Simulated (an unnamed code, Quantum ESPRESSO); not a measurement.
**Quantum ESPRESSO and the unnamed code on the carriers of Ag3SF (invented, antiperovskite type)**

How far can the band-edge numbers of Ag3SF (invented, antiperovskite type) be trusted? Compute them twice, with different programs.

Program: Quantum ESPRESSO 7.5 and the unnamed code. Level of theory: DFT PBEsol, scalar-relativistic, plane waves, GBRV ultrasoft pseudopotentials, in the first sound run; inputs show where later runs differ. Results are calculated unless marked as measured.

## (1) Starting point

It takes space group Pm-3m (No. 221, cubic). The conventional cell has a = 4.643 Å, b = 4.643 Å, c = 4.643 Å, α = 90.00°, β = 90.00°, γ = 90.00°. Nearest to F lie 12 Ag at 3.28 Å. S has 6 Ag at 2.32 Å nearest. Nearest to Ag lie 2 S at 2.32 Å. Farther neighbours and most contacts between anions are not listed.

## (2) Ground state, Quantum ESPRESSO

The self-consistent density of the unstrained cell, on which its band runs build.

Contents of scf.in:

```
&control
   calculation = 'scf'
   prefix = 'x'
   outdir = './tmp'
   pseudo_dir = './pseudo'
   tprnfor = .true.
   tstress = .true.
/
&system
   ibrav = 0
   nat = 5
   ntyp = 3
   ecutwfc = 45.0
   ecutrho = 270.0
   occupations = 'smearing'
   smearing = 'mv'
   degauss = 0.02
/
&electrons
   conv_thr = 1.0d-12
   mixing_beta = 0.7
   electron_maxstep = 100
/
ATOMIC_SPECIES
 F      18.9984  F.upf
 S      32.0600  S.upf
 Ag    107.8682  Ag.upf
CELL_PARAMETERS angstrom
     4.643419278    0.000000000    0.000000000
     0.000000000    4.643419278    0.000000000
     0.000000000    0.000000000    4.643419278
ATOMIC_POSITIONS crystal
 F      0.000000000   0.000000000   0.000000000
 S      0.500000000   0.500000000   0.500000000
 Ag     0.500000000   0.500000000   0.000000000
 Ag     0.500000000   0.000000000   0.500000000
 Ag     0.000000000   0.500000000   0.500000000
K_POINTS automatic
 6 6 6 0 0 0
```

Run with:

```
> OMP_NUM_THREADS=1 mpirun -n 4 pw.x -nk 4 -in scf.in > scf.out
```

What it wrote:

```text
Program PWSCF v.7.5

     This program is part of the open-source Quantum ESPRESSO suite
     for quantum simulation of materials; please cite
         "P. Giannozzi et al., J. Phys.:Condens. Matter 21 395502 (2009);
         "P. Giannozzi et al., J. Phys.:Condens. Matter 29 465901 (2017);
         "P. Giannozzi et al., J. Chem. Phys. 152 154105 (2020);
     in publications or presentations arising from this work. More details at

     Message from routine setup:
     using ibrav=0 with symmetry is DISCOURAGED, use correct ibrav instead

     G-vector sticks info
     --------------------
     sticks:   dense  smooth     PW     G-vecs:    dense   smooth      PW
     Sum        1649    1101    333                50685    27609    4457

     Using Slab Decomposition

     bravais-lattice index     =            0
     lattice parameter (alat)  =       8.7748  a.u.
     unit-cell volume          =     675.6321 (a.u.)^3
     number of atoms/cell      =            5
     number of atomic types    =            3
     number of electrons       =        70.00
     number of Kohn-Sham states=           42
     kinetic-energy cutoff     =      45.0000  Ry
     charge density cutoff     =     270.0000  Ry
     scf convergence threshold =      1.0E-12
     mixing beta               =       0.7000
     number of iterations used =            8  plain     mixing
     Exchange-correlation= SLA  PW   PSX  PSC
                           (   1   4  10   8   0   0   0)

     celldm(1)=   8.774791  celldm(2)=   0.000000  celldm(3)=   0.000000
     celldm(4)=   0.000000  celldm(5)=   0.000000  celldm(6)=   0.000000

     crystal axes: (cart. coord. in units of alat)
               a(1) = (   1.000000   0.000000   0.000000 )
               a(2) = (   0.000000   1.000000   0.000000 )
               a(3) = (   0.000000   0.000000   1.000000 )

     reciprocal axes: (cart. coord. in units 2 pi/alat)
               b(1) = (  1.000000  0.000000  0.000000 )
               b(2) = (  0.000000  1.000000  0.000000 )
               b(3) = (  0.000000  0.000000  1.000000 )

     PseudoPot. # 1 for F  read from file:
     ./pseudo/F.upf
     Pseudo is Ultrasoft, Zval =  7.0
     Using radial grid of  799 points,  4 beta functions with:
                l(1) =   0
                l(2) =   0
                l(3) =   1
                l(4) =   1
     Q(r) pseudized with  8 coefficients,  rinner =    0.950   0.950   0.950

     PseudoPot. # 2 for S  read from file:
     ./pseudo/S.upf
     Pseudo is Ultrasoft + core correction, Zval =  6.0
     Using radial grid of  907 points,  6 beta functions with:
                l(1) =   0
                l(2) =   0
                l(3) =   1
                l(4) =   1
                l(5) =   2
                l(6) =   2
     Q(r) pseudized with  8 coefficients,  rinner =    1.300   1.300   1.300
                                                       1.300   1.300

     PseudoPot. # 3 for Ag read from file:
     ./pseudo/Ag.upf
     Pseudo is Ultrasoft + core correction, Zval = 19.0
     Using radial grid of  887 points,  6 beta functions with:
                l(1) =   0
                l(2) =   0
                l(3) =   1
                l(4) =   1
                l(5) =   2
                l(6) =   2
     Q(r) pseudized with  6 coefficients,  rinner =    1.300   1.300   1.300
                                                       1.300   1.300

     atomic species   valence    mass     pseudopotential
     F                 7.00    18.99840     F ( 1.00)
     S                 6.00    32.06000     S ( 1.00)
     Ag               19.00   107.86820     Ag( 1.00)

     48 Sym. Ops., with inversion, found

   Cartesian axes

     site n.     atom                  positions (alat units)
         1        F      tau(   1) = (   0.0000000   0.0000000   0.0000000  )
         2        S      tau(   2) = (   0.5000000   0.5000000   0.5000000  )
         3        Ag     tau(   3) = (   0.5000000   0.5000000   0.0000000  )
         4        Ag     tau(   4) = (   0.5000000   0.0000000   0.5000000  )
         5        Ag     tau(   5) = (   0.0000000   0.5000000   0.5000000  )

     number of k points=    20  Marzari-Vanderbilt smearing, width (Ry)=  0.0200
                       cart. coord. in units 2pi/alat
        k(    1) = (   0.0000000   0.0000000   0.0000000), wk =   0.0092593
        k(    2) = (   0.0000000   0.0000000   0.1666667), wk =   0.0555556
        k(    3) = (   0.0000000   0.0000000   0.3333333), wk =   0.0555556
        k(    4) = (   0.0000000   0.0000000  -0.5000000), wk =   0.0277778
        k(    5) = (   0.0000000   0.1666667   0.1666667), wk =   0.1111111
        k(    6) = (   0.0000000   0.1666667   0.3333333), wk =   0.2222222
        k(    7) = (   0.0000000   0.1666667  -0.5000000), wk =   0.1111111
        k(    8) = (   0.0000000   0.3333333   0.3333333), wk =   0.1111111
        k(    9) = (   0.0000000   0.3333333  -0.5000000), wk =   0.1111111
        k(   10) = (   0.0000000  -0.5000000  -0.5000000), wk =   0.0277778
        k(   11) = (   0.1666667   0.1666667   0.1666667), wk =   0.0740741
        k(   12) = (   0.1666667   0.1666667   0.3333333), wk =   0.2222222
        k(   13) = (   0.1666667   0.1666667  -0.5000000), wk =   0.1111111
        k(   14) = (   0.1666667   0.3333333   0.3333333), wk =   0.2222222
        k(   15) = (   0.1666667   0.3333333  -0.5000000), wk =   0.2222222
        k(   16) = (   0.1666667  -0.5000000  -0.5000000), wk =   0.0555556
        k(   17) = (   0.3333333   0.3333333   0.3333333), wk =   0.0740741
        k(   18) = (   0.3333333   0.3333333  -0.5000000), wk =   0.1111111
        k(   19) = (   0.3333333  -0.5000000  -0.5000000), wk =   0.0555556
        k(   20) = (  -0.5000000  -0.5000000  -0.5000000), wk =   0.0092593

     Dense  grid:    50685 G-vectors     FFT dimensions: (  45,  45,  45)

     Smooth grid:    27609 G-vectors     FFT dimensions: (  40,  40,  40)

     Initial potential from superposition of free atoms

     starting charge      68.4998, renormalised to      70.0000
     Starting wfcs are   47 randomized atomic wfcs

     per-process dynamical memory:    51.7 Mb

     Self-consistent Calculation

     iteration #  1     ecut=    45.00 Ry     beta= 0.70
     Davidson diagonalization with overlap
     ethr =  1.00E-02,  avg # of iterations =  3.0

     total energy              =    -956.53100895 Ry
     estimated scf accuracy    <       4.40868504 Ry

     iteration #  2     ecut=    45.00 Ry     beta= 0.70
     Davidson diagonalization with overlap
     ethr =  6.30E-03,  avg # of iterations =  2.0

[...]
iteration #  8     ecut=    45.00 Ry     beta= 0.70
     Davidson diagonalization with overlap
     ethr =  2.99E-06,  avg # of iterations =  6.3

     total energy              =    -959.08729740 Ry
     estimated scf accuracy    <       0.00050921 Ry

     iteration #  9     ecut=    45.00 Ry     beta= 0.70
     Davidson diagonalization with overlap
     ethr =  7.27E-07,  avg # of iterations =  1.1

     total energy              =    -959.08724674 Ry
     estimated scf accuracy    <       0.00021751 Ry

     iteration # 10     ecut=    45.00 Ry     beta= 0.70
     Davidson diagonalization with overlap
     ethr =  3.11E-07,  avg # of iterations =  2.0

     total energy              =    -959.08727600 Ry
     estimated scf accuracy    <       0.00000325 Ry

     iteration # 11     ecut=    45.00 Ry     beta= 0.70
     Davidson diagonalization with overlap
     ethr =  4.65E-09,  avg # of iterations =  3.0

     total energy              =    -959.08727134 Ry
     estimated scf accuracy    <       0.00001808 Ry

     iteration # 12     ecut=    45.00 Ry     beta= 0.70
     Davidson diagonalization with overlap
     ethr =  4.65E-09,  avg # of iterations =  2.2

     total energy              =    -959.08727436 Ry
     estimated scf accuracy    <          6.8E-09 Ry

     iteration # 13     ecut=    45.00 Ry     beta= 0.70
     Davidson diagonalization with overlap
     ethr =  9.74E-12,  avg # of iterations =  5.0

     total energy              =    -959.08727437 Ry
     estimated scf accuracy    <          4.1E-09 Ry

     iteration # 14     ecut=    45.00 Ry     beta= 0.70
     Davidson diagonalization with overlap
     ethr =  5.82E-12,  avg # of iterations =  2.0

     total energy              =    -959.08727437 Ry
     estimated scf accuracy    <       0.00000001 Ry

     iteration # 15     ecut=    45.00 Ry     beta= 0.70
     Davidson diagonalization with overlap
     ethr =  5.82E-12,  avg # of iterations =  2.0

     total energy              =    -959.08727437 Ry
     estimated scf accuracy    <          1.5E-10 Ry

     iteration # 16     ecut=    45.00 Ry     beta= 0.70
     Davidson diagonalization with overlap
     ethr =  2.14E-13,  avg # of iterations =  2.5

     total energy              =    -959.08727437 Ry
     estimated scf accuracy    <          7.6E-12 Ry

     iteration # 17     ecut=    45.00 Ry     beta= 0.70
     Davidson diagonalization with overlap
     ethr =  1.00E-13,  avg # of iterations =  1.1

     End of self-consistent calculation

          k = 0.0000 0.0000 0.0000 (  3407 PWs)   bands (ev):

   -82.5468 -82.5443 -82.5443 -46.2637 -46.2637 -46.2637 -45.9789 -45.9789
   -45.9789 -45.9766 -45.9766 -45.9766 -10.9273  -6.2963   3.8470   3.8470
     3.8470   4.3383   4.3383   4.3383   4.5146   4.5146   4.7661   4.7661
     5.0517   5.4166   5.4166   5.4166   5.6761   5.6761   5.6761   5.8580
     7.3088   7.3088   7.3088   9.7714  11.8813  11.8813  15.9186  15.9186
    15.9186  18.1026

          k = 0.0000 0.0000 0.1667 (  3451 PWs)   bands (ev):

   -82.5466 -82.5444 -82.5443 -46.2639 -46.2637 -46.2637 -45.9793 -45.9789
   -45.9789 -45.9769 -45.9769 -45.9768 -10.9261  -6.2156   3.0408   3.6391
     3.6391   3.8609   4.4250   4.4250   4.5181   4.7607   4.8360   5.0478
     5.3998   5.4034   5.4034   5.5141   5.6761   5.8047   5.8786   5.8786
     7.3135   7.3483   7.3483  10.1648  11.9456  12.0555  15.8040  15.8040
    15.9458  17.1568

          k = 0.0000 0.0000 0.3333 (  3451 PWs)   bands (ev):

   -82.5463 -82.5448 -82.5443 -46.2638 -46.2637 -46.2637 -45.9795 -45.9786
   -45.9786 -45.9775 -45.9775 -45.9768 -10.9237  -6.0425   1.9043   3.3705
     3.3705   3.8897   4.4822   4.4822   4.5244   4.7080   5.0120   5.1914
     5.3653   5.3662   5.3662   5.6630   5.6763   5.9637   6.2838   6.2838
     7.3162   7.4207   7.4207  10.5209  12.1041  12.9041  15.3988  15.3988
    15.9564  16.4252

          k = 0.0000 0.0000-0.5000 (  3450 PWs)   bands (ev):

   -82.5460 -82.5451 -82.5443 -46.2638 -46.2636 -46.2636 -45.9794 -45.9782
[...]
15.4681  16.5313

          k = 0.0000 0.1667 0.1667 (  3465 PWs)   bands (ev):

[...]
16.2570  16.5480

          k = 0.0000 0.1667 0.3333 (  3447 PWs)   bands (ev):

[...]
16.0155  16.1472

          k = 0.0000 0.1667-0.5000 (  3438 PWs)   bands (ev):

[...]
16.0325  16.4329

          k = 0.0000 0.3333 0.3333 (  3437 PWs)   bands (ev):

[...]
15.3908  16.1371

          k = 0.0000 0.3333-0.5000 (  3442 PWs)   bands (ev):

[...]
15.2459  16.5626

          k = 0.0000-0.5000-0.5000 (  3468 PWs)   bands (ev):

[...]
14.9010  17.3552

          k = 0.1667 0.1667 0.1667 (  3440 PWs)   bands (ev):

[...]
15.1004  17.2776

          k = 0.1667 0.1667 0.3333 (  3438 PWs)   bands (ev):

[...]
14.9331  17.4506

          k = 0.1667 0.1667-0.5000 (  3458 PWs)   bands (ev):

[...]
15.3115  17.6789

          k = 0.1667 0.3333 0.3333 (  3445 PWs)   bands (ev):

[...]
14.3333  17.6941

          k = 0.1667 0.3333-0.5000 (  3448 PWs)   bands (ev):

[...]
15.4438  17.5012

          k = 0.1667-0.5000-0.5000 (  3432 PWs)   bands (ev):

[...]
15.5109  17.5327

          k = 0.3333 0.3333 0.3333 (  3452 PWs)   bands (ev):

[...]
13.9154  19.0298

          k = 0.3333 0.3333-0.5000 (  3424 PWs)   bands (ev):

[...]
15.7210  17.3304

          k = 0.3333-0.5000-0.5000 (  3452 PWs)   bands (ev):

[...]
1.3818   4.7309   4.7309   4.7593   4.7593   4.8125   4.8262   4.8459
     5.4946   5.5792   5.5905   5.5905   5.6540   6.7896   6.7896   7.0638
     7.9752   8.1169   8.1169  11.2584  12.0326  12.0326  13.6914  15.8357
    15.8357  17.2228

          k =-0.5000-0.5000-0.5000 (  3448 PWs)   bands (ev):

   -82.5451 -82.5451 -82.5451 -46.2879 -46.2518 -46.2518 -45.9876 -45.9876
   -45.9876 -45.9689 -45.9689 -45.9689 -10.9180  -5.1388   0.9886   0.9886
     0.9886   4.7557   4.7557   4.7557   4.7749   4.7749   4.7749   4.8283
     5.5760   5.5760   5.7221   5.7221   5.7221   6.9000   6.9000   6.9000
     8.1135   8.1135   8.1135  11.4747  11.4747  11.4747  15.9645  15.9645
    15.9645  16.9818

     the Fermi energy is     9.2201 ev

!    total energy              =    -959.08727437 Ry
     estimated scf accuracy    <          8.3E-13 Ry
     smearing contrib. (-TS)   =       0.00000007 Ry
     internal energy E=F+TS    =    -959.08727444 Ry

     The total energy is F=E-TS. E is the sum of the following terms:
     one-electron contribution =    -575.66693463 Ry
     hartree contribution      =     309.82420015 Ry
     xc contribution           =    -103.65354453 Ry
     ewald contribution        =    -589.59099543 Ry

     convergence has been achieved in  17 iterations

     Forces acting on atoms (cartesian axes, Ry/au):

     atom    1 type  1   force =     0.00000000    0.00000000    0.00000000
     atom    2 type  2   force =     0.00000000    0.00000000    0.00000000
     atom    3 type  3   force =     0.00000000    0.00000000    0.00000000
     atom    4 type  3   force =     0.00000000    0.00000000    0.00000000
     atom    5 type  3   force =     0.00000000    0.00000000    0.00000000

     Total force =     0.000000     Total SCF correction =     0.000000

     Computing stress (Cartesian axis) and pressure

          total   stress  (Ry/bohr**3)                   (kbar)     P=       -0.02
  -0.00000011   0.00000000   0.00000000           -0.02        0.00        0.00
   0.00000000  -0.00000011   0.00000000            0.00       -0.02        0.00
   0.00000000   0.00000000  -0.00000011            0.00        0.00       -0.02

     Writing all to output data dir ./tmp/x.save/ :
     XML data file, charge density, pseudopotentials, collected wavefunctions

   JOB DONE.
```

Run time: 17 s. Hardware: 4 MPI ranks of AMD EPYC 9R14 (Zen 4), shared host; peak memory 0.14 GiB.

Numbers from this step:

| Item | Value |
| --- | --- |
| free energy | -13049.0471 eV |
| energy per atom | -2609.8094 eV |
| volume per atom | 20.02 Å³ |
| pressure | -0.002 GPa |
| gap on the ground-state mesh | 1.626 eV |

At this level the gap is 1.63 eV on the k-mesh of the self-consistent run, which can miss the band edges.

[end of part 1 of 4]

[Launcher and loader lines and one remark on files are left out of these logs.]

[Logs are printed without paths, hosts, clocks, repeated set-up lines and the standing remarks that a program may print on its own settings, such as how far it seeks lower states.]

[Hosts, paths, dates, database ids (printed as entryN), source tags and the programs' standing remarks are cut or masked in the printed files.]
